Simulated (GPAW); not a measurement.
**A Rh chain with two B atoms in line: relaxation, then transmission at several levels**

Aim: the conductance of a Rh chain with two B atoms in line after relaxation, and whether geometry, basis or functional moves it most.

Calculated with GPAW 26.7.0; GPAW LCAO, PAW setups; relaxation of the junction within the symmetry of its start, lead ends held, in the first sound run; inputs show where later runs differ.

Most raw output is cut from this account.

## (1) Starting point

The cell holds 18 atoms: 16 Rh and 2 B. Its edges and angles: a = 9.000 Å, b = 9.000 Å, c = 39.857 Å, α = 90.0°, β = 90.0°, γ = 90.0°. Regions: left lead, 8 atoms (8 Rh); channel, 2 atoms (2 B); right lead, 8 atoms (8 Rh). Vacuum lies along a and b. The structure is stacked along c, and the current runs across the ab planes.

## (2) Relaxing the atoms

Transmission follows bond lengths closely, so the atoms between the held lead ends are relaxed first, within whatever symmetry the start has.

Contents of run.py:

```python
import json
from ase import Atoms
from ase.constraints import FixAtoms
from ase.optimize import BFGS
from gpaw import GPAW, FermiDirac

device = Atoms(
    ['Rh', 'Rh', 'Rh', 'Rh', 'Rh', 'Rh', 'Rh', 'Rh', 'B', 'B', 'Rh', 'Rh', 'Rh', 'Rh', 'Rh', 'Rh', 'Rh', 'Rh'],
    positions=[
        [4.50000, 4.50000, 1.15000],
        [4.50000, 4.50000, 3.45000],
        [4.50000, 4.50000, 5.75000],
        [4.50000, 4.50000, 8.05000],
        [4.50000, 4.50000, 10.35000],
        [4.50000, 4.50000, 12.65000],
        [4.50000, 4.50000, 14.95000],
        [4.50000, 4.50000, 17.25000],
        [4.50000, 4.50000, 19.15340],
        [4.50000, 4.50000, 20.70340],
        [4.50000, 4.50000, 22.60680],
        [4.50000, 4.50000, 24.90680],
        [4.50000, 4.50000, 27.20680],
        [4.50000, 4.50000, 29.50680],
        [4.50000, 4.50000, 31.80680],
        [4.50000, 4.50000, 34.10680],
        [4.50000, 4.50000, 36.40680],
        [4.50000, 4.50000, 38.70680]],
    cell=[[9.0, 0.0, 0.0], [0.0, 9.0, 0.0], [0.0, 0.0, 39.8568]],
    pbc=True)

device.set_constraint(FixAtoms([0, 1, 2, 3, 4, 5, 6, 11, 12, 13, 14, 15, 16, 17]))
device.calc = GPAW(mode='lcao', basis='dzp', xc='PBE', h=0.18,
                   kpts={'size': (1, 1, 2), 'gamma': True},
                   symmetry={'tolerance': 1e-3, 'extra_ids': [1, 1, 1, 1, 1, 1, 1, 0, 0, 0, 0, 1, 1, 1, 1, 1, 1, 1]},
                   occupations=FermiDirac(0.1), maxiter=250,
                   mixer=dict(beta=0.1, nmaxold=8, weight=100.0),
                   convergence=dict(density=0.0001), txt='relax.txt')
path = []
opt = BFGS(device, maxstep=0.15)
opt.attach(lambda: path.append((device.get_potential_energy(), device.positions.tolist(), device.get_forces().tolist())))
relaxed = bool(opt.run(fmax=0.05, steps=50))
json.dump(dict(relaxed=relaxed, path=path, positions=device.positions.tolist(), moments=device.get_magnetic_moments().tolist(),
               forces=device.get_forces(apply_constraint=False).tolist()), open('result.json', 'w'))
```

On the command line:

```bash
$ OMP_NUM_THREADS=1 OPENBLAS_NUM_THREADS=1 python run.py
```

Elapsed: 14 min, on 1 thread of Arm Neoverse V2, shared host; peak memory 2.1 GiB.

Step by step:

| step | energy less that of the first step (eV) | largest force (eV/Å) |
| --- | --- | --- |
| 1 | 0.0000 | 3.1859 |
| 2 | -0.1985 | 0.6391 |
| 3 | -0.2087 | 0.2947 |
| 4 | -0.2122 | 0.2320 |
| 5 | -0.2136 | 0.0908 |
| 6 | -0.2137 | 0.0011 |

The atoms that moved most (Å):

| atom | dx | dy | dz | length |
| --- | --- | --- | --- | --- |
| Rh8 | 0.000 | 0.000 | 0.050 | 0.050 |
| Rh11 | 0.000 | 0.000 | -0.050 | 0.050 |
| B10 | 0.000 | 0.000 | 0.043 | 0.043 |
| B9 | 0.000 | 0.000 | -0.043 | 0.043 |

The relaxation lowered the energy of the cell by 0.214 eV (energies extrapolated to zero smearing; the optimiser's log prints free energies). The largest force left on a free atom is 0.0011 eV/Å.

## (3) Double-zeta polarised basis

Localised orbitals split the wire into layers that couple to their neighbours alone, which is what the Green's function method needs; double zeta with polarisation is the usual level for numbers.

This step: GPAW LCAO, PAW setups; Landauer transmission from Green's functions with principal layers (ASE), zero bias (GPAW 26.7.0).

Contents of run.py:

```python
import json
import numpy as np
from ase import Atoms
from ase.transport.calculators import TransportCalculator
from gpaw import GPAW, FermiDirac
from gpaw.lcao.tools import get_lcao_hamiltonian
from scipy.linalg import eigh

# The junction with lead layers at both ends, along the third cell vector
device = Atoms(
    ['Rh', 'Rh', 'Rh', 'Rh', 'Rh', 'Rh', 'Rh', 'Rh', 'B', 'B', 'Rh', 'Rh', 'Rh', 'Rh', 'Rh', 'Rh', 'Rh', 'Rh'],
    positions=[
        [4.50000, 4.50000, 1.15000],
        [4.50000, 4.50000, 3.45000],
        [4.50000, 4.50000, 5.75000],
        [4.50000, 4.50000, 8.05000],
        [4.50000, 4.50000, 10.35000],
        [4.50000, 4.50000, 12.65000],
        [4.50000, 4.50000, 14.95000],
        [4.50000, 4.50000, 17.30015],
        [4.50000, 4.50000, 19.11056],
        [4.50000, 4.50000, 20.74624],
        [4.50000, 4.50000, 22.55665],
        [4.50000, 4.50000, 24.90680],
        [4.50000, 4.50000, 27.20680],
        [4.50000, 4.50000, 29.50680],
        [4.50000, 4.50000, 31.80680],
        [4.50000, 4.50000, 34.10680],
        [4.50000, 4.50000, 36.40680],
        [4.50000, 4.50000, 38.70680]],
    cell=[[9.0, 0.0, 0.0], [0.0, 9.0, 0.0], [0.0, 0.0, 39.8568]],
    pbc=True)

# One principal layer of the lead: the first 5 atoms of the device
lead = Atoms(
    ['Rh', 'Rh', 'Rh', 'Rh', 'Rh'],
    positions=[
        [4.50000, 4.50000, 1.15000],
        [4.50000, 4.50000, 3.45000],
        [4.50000, 4.50000, 5.75000],
        [4.50000, 4.50000, 8.05000],
        [4.50000, 4.50000, 10.35000]],
    cell=[[9.0, 0.0, 0.0], [0.0, 9.0, 0.0], [0.0, 0.0, 11.5]],
    pbc=True)

settings = dict(mode='lcao', basis='dzp', xc='PBE', h=0.2,
                occupations=FermiDirac(0.1), maxiter=250,
                mixer=dict(beta=0.1, nmaxold=8, weight=100.0),
                convergence=dict(density=0.0001))
energies = np.arange(-2, 2 + 1e-9, 0.025)
eta = 0.0001
n1, n2 = 1, 1
# k and -k transmit alike, so half of the mesh across the current serves
mesh = [(i, j) for i in range(n1) for j in range(n2) if (i, j) <= (-i % n1, -j % n2)]
weights = np.array([1 if (i, j) == (-i % n1, -j % n2) else 2 for i, j in mesh]) / (n1 * n2)

# [... helper functions left out ...]
fermi_lead = ground_state(lead, (1, 1, 10), 'lead.txt')
fermi_device = ground_state(device, (1, 1, 2), 'device.txt')
# [... loop over the mesh left out, but for ...]
        # Shift the lead onto the potential of the device's first layer
        shift = ((H[:, 0, 0] - H0[:, 0, 0]) / S0[0, 0]).real.mean()
# [...]
kT = 8.617333e-5 * 300
bias = [0.1, 0.2, 0.5, 1.0, 1.5, 2.0]
# [... integrals and printing left out ...]
```

Run time: 3.8 min. Hardware: 1 thread; peak memory 1.6 GiB.

Numbers from this step:

```
conductance                                    : 1.599 G₀
largest coupling past the next principal layer : 2.07e-4 eV
largest misfit of the first principal layer    : 0.2382 eV
shift that aligns the lead                     : -0.001243 eV
basis functions of the junction                : 458
basis functions of a principal layer           : 135
transmission at the Fermi level (one spin)     : 1.604
```

One spin. Transmission, zone mean against energy, zero at the Fermi level:

energy (eV), transmission, zone mean and a bar from the least value:
```
   -2.000       0.68 ##########
   -1.900       0.69 ##########
   -1.800       0.68 ##########
   -1.700       0.67 ##########
   -1.600       0.65 ##########
   -1.500       0.64 #########
   -1.400       0.63 #########
   -1.300       0.63 #########
   -1.200       0.65 ##########
   -1.100       0.67 ##########
   -1.000       0.72 ###########
   -0.900       0.86 ##############
   -0.800       0.97 ################
   -0.700       1.07 ###################
   -0.600       1.15 ####################
   -0.500       1.24 ######################
   -0.400       1.34 ########################
   -0.300       1.43 ##########################
   -0.200       1.52 ############################
   -0.100       1.58 #############################
    0.000       1.60 ##############################
    0.100       1.59 ##############################
    0.200       1.53 #############################
    0.300       1.46 ###########################
    0.400       1.39 #########################
    0.500       1.34 ########################
    0.600       1.32 ########################
    0.700       1.31 ########################
    0.800       1.28 #######################
    0.900       1.27 #######################
    1.000       0.97 ################
    1.100       0.64 #########
    1.200       0.54 #######
    1.300       0.46 ######
    1.400       0.40 ####
    1.500       0.34 ###
    1.600       0.30 ##
    1.700       0.26 #
    1.800       0.24 #
    1.900       0.22 
    2.000       0.20
```

Not self-consistent under bias; the bias window is split evenly. Table of current through one cell, from the zero-bias transmission by bias:

| bias (V) | current through one cell, from the zero-bias transmission (μA) |
| --- | --- |
| 0.100 | 12.4 |
| 0.200 | 24.7 |
| 0.500 | 60.4 |
| 1.000 | 114 |
| 1.500 | 162 |
| 2.000 | 202 |

Table of transmission of the three most open eigenchannels by energy, zero at the Fermi level:

| energy (eV) | channel 1 | channel 2 | channel 3 |
| --- | --- | --- | --- |
| -2.000 | 0.251 | 0.251 | 0.181 |
| -1.900 | 0.255 | 0.255 | 0.178 |
| -1.800 | 0.255 | 0.255 | 0.176 |
| -1.700 | 0.248 | 0.248 | 0.175 |
| -1.600 | 0.239 | 0.239 | 0.175 |
| -1.500 | 0.229 | 0.229 | 0.178 |
| -1.400 | 0.222 | 0.222 | 0.183 |
| -1.300 | 0.219 | 0.219 | 0.193 |
| -1.200 | 0.219 | 0.219 | 0.207 |
| -1.100 | 0.228 | 0.222 | 0.222 |
| -1.000 | 0.261 | 0.229 | 0.229 |
| -0.900 | 0.382 | 0.237 | 0.237 |
| -0.800 | 0.473 | 0.248 | 0.248 |
| -0.700 | 0.545 | 0.261 | 0.261 |
| -0.600 | 0.598 | 0.278 | 0.278 |
| -0.500 | 0.643 | 0.300 | 0.300 |
| -0.400 | 0.685 | 0.327 | 0.327 |
| -0.300 | 0.721 | 0.357 | 0.357 |
| -0.200 | 0.747 | 0.386 | 0.386 |
| -0.100 | 0.760 | 0.409 | 0.409 |
| 0.000 | 0.761 | 0.422 | 0.422 |
| 0.100 | 0.748 | 0.419 | 0.419 |
| 0.200 | 0.725 | 0.405 | 0.405 |
| 0.300 | 0.699 | 0.378 | 0.378 |
| 0.400 | 0.686 | 0.351 | 0.351 |
| 0.500 | 0.696 | 0.323 | 0.323 |
| 0.600 | 0.727 | 0.298 | 0.298 |
| 0.700 | 0.765 | 0.272 | 0.272 |
| 0.800 | 0.805 | 0.239 | 0.239 |
| 0.900 | 0.893 | 0.190 | 0.190 |
| 1.000 | 0.756 | 0.105 | 0.105 |
| 1.100 | 0.640 | 6.9e-8 | 1.4e-8 |
| 1.200 | 0.540 | 7.0e-8 | 2.7e-10 |
| 1.300 | 0.457 | 7.1e-8 | 1.1e-10 |
| 1.400 | 0.401 | 7.2e-8 | 5.7e-10 |
| 1.500 | 0.339 | 7.3e-8 | 3.3e-12 |
| 1.600 | 0.297 | 7.4e-8 | 1.9e-12 |
| 1.700 | 0.264 | 7.5e-8 | 1.9e-12 |
| 1.800 | 0.237 | 7.6e-8 | 1.8e-12 |
| 1.900 | 0.216 | 7.7e-8 | 1.8e-12 |
| 2.000 | 0.198 | 7.8e-8 | 1.8e-12 |

Couplings past the next layer reach 2.1e-4 eV, small enough to drop; the matrix elements of the cell's first layer differ from the bulk lead's by up to 0.24 eV. That layer keeps its own values in the calculation, and only beyond it is the lead taken as perfect. The Fermi levels of lead and junction count from different zeros of potential, one for each periodic cell; with both set to zero, the small remaining shift is what aligns them. By hand: G = 1.599 × 77.48 μS = 124 μS, a resistance of 8.07 kΩ; at 0.1 V a linear junction would pass 12.4 μA, and the integral over the bias window gives 12.4 μA.

## (4) GPAW, szp: basis = "szp(dzp)"

One radial function a shell plus polarisation makes the matrices smaller; the question is what that costs.

Edit run.py of step 3 so:

```diff
@@ -45,3 +45,3 @@
 
-settings = dict(mode='lcao', basis='dzp', xc='PBE', h=0.2,
+settings = dict(mode='lcao', basis='szp(dzp)', xc='PBE', h=0.2,
                 occupations=FermiDirac(0.1), maxiter=250,
```

The job ended after 2.3 min (1 thread; peak memory 1.5 GiB).

This step gave:

| Quantity | Value |
| --- | --- |
| conductance | 1.678 G₀ |
| largest coupling past the next principal layer | 2.08e-4 eV |
| largest misfit of the first principal layer | 0.2447 eV |
| shift that aligns the lead | -6.20e-4 eV |
| basis functions of the junction | 258 |
| basis functions of a principal layer | 75 |
| transmission at the Fermi level (one spin) | 1.684 |

One spin. The transmission, zone mean by energy, zero at the Fermi level:

energy (eV), transmission, zone mean and a bar from the least value:
```
   -2.000       0.60 ########
   -1.900       0.60 ########
   -1.800       0.59 ########
   -1.700       0.58 ########
   -1.600       0.57 ########
   -1.500       0.56 ########
   -1.400       0.56 ########
   -1.300       0.57 ########
   -1.200       0.59 ########
   -1.100       0.62 #########
   -1.000       0.68 ##########
   -0.900       0.78 ############
   -0.800       0.92 ###############
   -0.700       1.03 #################
   -0.600       1.14 ###################
   -0.500       1.24 #####################
   -0.400       1.36 ########################
   -0.300       1.48 ##########################
   -0.200       1.58 ############################
   -0.100       1.65 #############################
    0.000       1.68 ##############################
    0.025       1.68 ##############################
    0.100       1.67 ##############################
    0.200       1.61 #############################
    0.300       1.53 ###########################
    0.400       1.47 ##########################
    0.500       1.43 #########################
    0.600       1.41 #########################
    0.700       1.40 ########################
    0.800       1.38 ########################
    0.900       1.28 ######################
    1.000       0.92 ###############
    1.100       0.58 ########
    1.200       0.48 ######
    1.300       0.40 ####
    1.400       0.34 ###
    1.500       0.29 ##
    1.600       0.25 ##
    1.700       0.23 #
    1.800       0.20 #
    1.900       0.19 
    2.000       0.17
```

Not self-consistent under bias; the bias window is split evenly. The current through one cell, from the zero-bias transmission by bias:

| bias (V) | current through one cell, from the zero-bias transmission (μA) |
| --- | --- |
| 0.100 | 13.0 |
| 0.200 | 25.9 |
| 0.500 | 63.3 |
| 1.000 | 119 |
| 1.500 | 168 |
| 2.000 | 208 |

The transmission of the three most open eigenchannels by energy, zero at the Fermi level:

| energy (eV) | channel 1 | channel 2 | channel 3 |
| --- | --- | --- | --- |
| -2.000 | 0.209 | 0.209 | 0.179 |
| -1.900 | 0.211 | 0.211 | 0.177 |
| -1.800 | 0.210 | 0.210 | 0.175 |
| -1.700 | 0.204 | 0.204 | 0.175 |
| -1.600 | 0.197 | 0.197 | 0.176 |
| -1.500 | 0.191 | 0.191 | 0.180 |
| -1.400 | 0.187 | 0.187 | 0.186 |
| -1.300 | 0.196 | 0.186 | 0.186 |
| -1.200 | 0.211 | 0.189 | 0.189 |
| -1.100 | 0.233 | 0.195 | 0.195 |
| -1.000 | 0.272 | 0.203 | 0.203 |
| -0.900 | 0.357 | 0.213 | 0.213 |
| -0.800 | 0.464 | 0.226 | 0.226 |
| -0.700 | 0.549 | 0.242 | 0.242 |
| -0.600 | 0.610 | 0.263 | 0.263 |
| -0.500 | 0.666 | 0.289 | 0.289 |
| -0.400 | 0.720 | 0.321 | 0.321 |
| -0.300 | 0.764 | 0.357 | 0.357 |
| -0.200 | 0.793 | 0.394 | 0.394 |
| -0.100 | 0.805 | 0.423 | 0.423 |
| 0.000 | 0.802 | 0.441 | 0.441 |
| 0.100 | 0.784 | 0.442 | 0.442 |
| 0.200 | 0.755 | 0.428 | 0.428 |
| 0.300 | 0.726 | 0.404 | 0.404 |
| 0.400 | 0.714 | 0.377 | 0.377 |
| 0.500 | 0.727 | 0.351 | 0.351 |
| 0.600 | 0.759 | 0.328 | 0.328 |
| 0.700 | 0.796 | 0.303 | 0.303 |
| 0.800 | 0.839 | 0.269 | 0.269 |
| 0.900 | 0.862 | 0.211 | 0.211 |
| 1.000 | 0.709 | 0.107 | 0.107 |
| 1.100 | 0.580 | 7.1e-9 | 7.1e-9 |
| 1.200 | 0.477 | 4.1e-9 | 3.5e-10 |
| 1.300 | 0.397 | 4.1e-9 | 1.0e-9 |
| 1.400 | 0.337 | 4.2e-9 | 1.8e-11 |
| 1.500 | 0.290 | 4.2e-9 | 1.0e-12 |
| 1.600 | 0.253 | 4.3e-9 | 0 |
| 1.700 | 0.225 | 4.3e-9 | 0 |
| 1.800 | 0.203 | 4.3e-9 | 0 |
| 1.900 | 0.185 | 4.4e-9 | 0 |
| 2.000 | 0.171 | 4.4e-9 | 0 |

The conductance, 1.68 G₀, lies 4.9 % above that of the dzp run.

## (5) Minimal basis

One function for each valence shell of the setup, as for a first survey of a large system.

Edit run.py of step 4 so:

```diff
@@ -45,3 +45,3 @@
 
-settings = dict(mode='lcao', basis='szp(dzp)', xc='PBE', h=0.2,
+settings = dict(mode='lcao', basis='sz(dzp)', xc='PBE', h=0.2,
                 occupations=FermiDirac(0.1), maxiter=250,
```

It took 1.7 min on 1 thread; peak memory 1.4 GiB.

This step gave:

```yaml
conductance: 1.700 G₀
largest_coupling_past_the_next_principal_layer: 2.07e-4 eV
largest_misfit_of_the_first_principal_layer: 0.1416 eV
shift_that_aligns_the_lead: -7.35e-4 eV
basis_functions_of_the_junction: 200
basis_functions_of_a_principal_layer: 60
transmission_at_the_fermi_level_one_spin: 1.706
open_channels_of_the_lead_at_the_fermi_level_one_spin: 4
```

One spin. Table of transmission, zone mean by energy, zero at the Fermi level:

energy (eV), transmission, zone mean and a bar from the least value:
```
   -2.000       0.62 #########
   -1.800       0.62 #########
   -1.600       0.60 ########
   -1.400       0.59 ########
   -1.200       0.62 #########
   -1.000       0.73 ###########
   -0.800       0.97 ################
   -0.600       1.17 ####################
   -0.400       1.40 ########################
   -0.200       1.61 ############################
    0.000       1.71 ##############################
    0.200       1.63 ############################
    0.400       1.49 ##########################
    0.600       1.44 #########################
    0.800       1.40 ########################
    1.000       0.86 #############
    1.200       0.44 #####
    1.400       0.32 ###
    1.600       0.25 #
    1.800       0.20 #
    2.000       0.18
```

The conductance, 1.70 G₀, lies 6.3 % above that of the dzp run.

## (6) revPBE in the dzp basis: xc = "revPBE"

Back in the dzp basis, the functional changes from PBE to revPBE, to set the spread between functionals beside that between bases.

Edit run.py of step 5 so:

```diff
@@ -45,3 +45,3 @@
 
-settings = dict(mode='lcao', basis='sz(dzp)', xc='PBE', h=0.2,
+settings = dict(mode='lcao', basis='dzp', xc='revPBE', h=0.2,
                 occupations=FermiDirac(0.1), maxiter=250,
```

The job ended after 3.6 min (1 thread; peak memory 1.6 GiB).

Numbers from this step:

```yaml
conductance: 1.602 G₀
largest_coupling_past_the_next_principal_layer: 2.04e-4 eV
largest_misfit_of_the_first_principal_layer: 0.2382 eV
shift_that_aligns_the_lead: -0.001591 eV
basis_functions_of_the_junction: 458
basis_functions_of_a_principal_layer: 135
transmission_at_the_fermi_level_one_spin: 1.607
```

One spin. Table of transmission, zone mean by energy, zero at the Fermi level:

| energy (eV) | transmission, zone mean |
| --- | --- |
| -2.000 | 0.687 |
| -1.900 | 0.693 |
| -1.800 | 0.689 |
| -1.700 | 0.675 |
| -1.600 | 0.656 |
| -1.500 | 0.639 |
| -1.400 | 0.630 |
| -1.300 | 0.631 |
| -1.200 | 0.646 |
| -1.100 | 0.673 |
| -1.000 | 0.716 |
| -0.900 | 0.853 |
| -0.800 | 0.968 |
| -0.700 | 1.07 |
| -0.600 | 1.17 |
| -0.500 | 1.26 |
| -0.400 | 1.36 |
| -0.300 | 1.45 |
| -0.200 | 1.53 |
| -0.100 | 1.59 |
| 0.000 | 1.61 |
| 0.100 | 1.59 |
| 0.200 | 1.53 |
| 0.300 | 1.45 |
| 0.400 | 1.39 |
| 0.500 | 1.34 |
| 0.600 | 1.32 |
| 0.700 | 1.31 |
| 0.800 | 1.29 |
| 0.900 | 1.27 |
| 1.000 | 0.966 |
| 1.100 | 0.657 |
| 1.200 | 0.556 |
| 1.300 | 0.472 |
| 1.400 | 0.403 |
| 1.500 | 0.349 |
| 1.600 | 0.305 |
| 1.700 | 0.270 |
| 1.800 | 0.243 |
| 1.900 | 0.220 |
| 2.000 | 0.202 |

The conductance equals that of the dzp run to 0.2 %.

## (7) Without the relaxation: geometry = "as built"

The dzp basis with PBE on the structure as first built shows what the relaxation was worth.

Edit run.py of step 6 so:

```diff
@@ -19,6 +19,6 @@
         [4.50000, 4.50000, 14.95000],
-        [4.50000, 4.50000, 17.30015],
-        [4.50000, 4.50000, 19.11056],
-        [4.50000, 4.50000, 20.74624],
-        [4.50000, 4.50000, 22.55665],
+        [4.50000, 4.50000, 17.25000],
+        [4.50000, 4.50000, 19.15340],
+        [4.50000, 4.50000, 20.70340],
+        [4.50000, 4.50000, 22.60680],
         [4.50000, 4.50000, 24.90680],
@@ -45,3 +45,3 @@
 
-settings = dict(mode='lcao', basis='dzp', xc='revPBE', h=0.2,
+settings = dict(mode='lcao', basis='dzp', xc='PBE', h=0.2,
                 occupations=FermiDirac(0.1), maxiter=250,
```

Run time: 3.9 min. Hardware: 1 thread; peak memory 1.6 GiB.

This step gave:

* conductance: 1.861 G₀
* largest coupling past the next principal layer: 2.07e-4 eV
* largest misfit of the first principal layer: 0.1975 eV
* shift that aligns the lead: -0.001953 eV
* transmission at the Fermi level (one spin): 1.865

The conductance, 1.86 G₀, lies 16 % above that of the dzp run.

## (8) All levels side by side

Times are for 1 thread of Arm Neoverse V2, shared host. The series side by side:

| no. | run | conductance (G₀) | time | memory (GiB) |
| --- | --- | --- | --- | --- |
| 1 | dzp | 1.599 | 3.8 min | 1.6 |
| 2 | szp | 1.678 | 2.3 min | 1.5 |
| 3 | sz | 1.700 | 1.7 min | 1.4 |
| 4 | dzp revPBE | 1.602 | 3.6 min | 1.6 |
| 5 | asbuilt | 1.861 | 3.9 min | 1.6 |

(Continued in part 2 of 2.)

[Logs are printed without paths, hosts, clocks, repeated set-up lines and the standing remarks that a program may print on its own settings, such as how far it seeks lower states.]

[Hosts, paths, dates, database ids (printed as entryN), source tags and the programs' standing remarks are cut or masked in the printed files.]
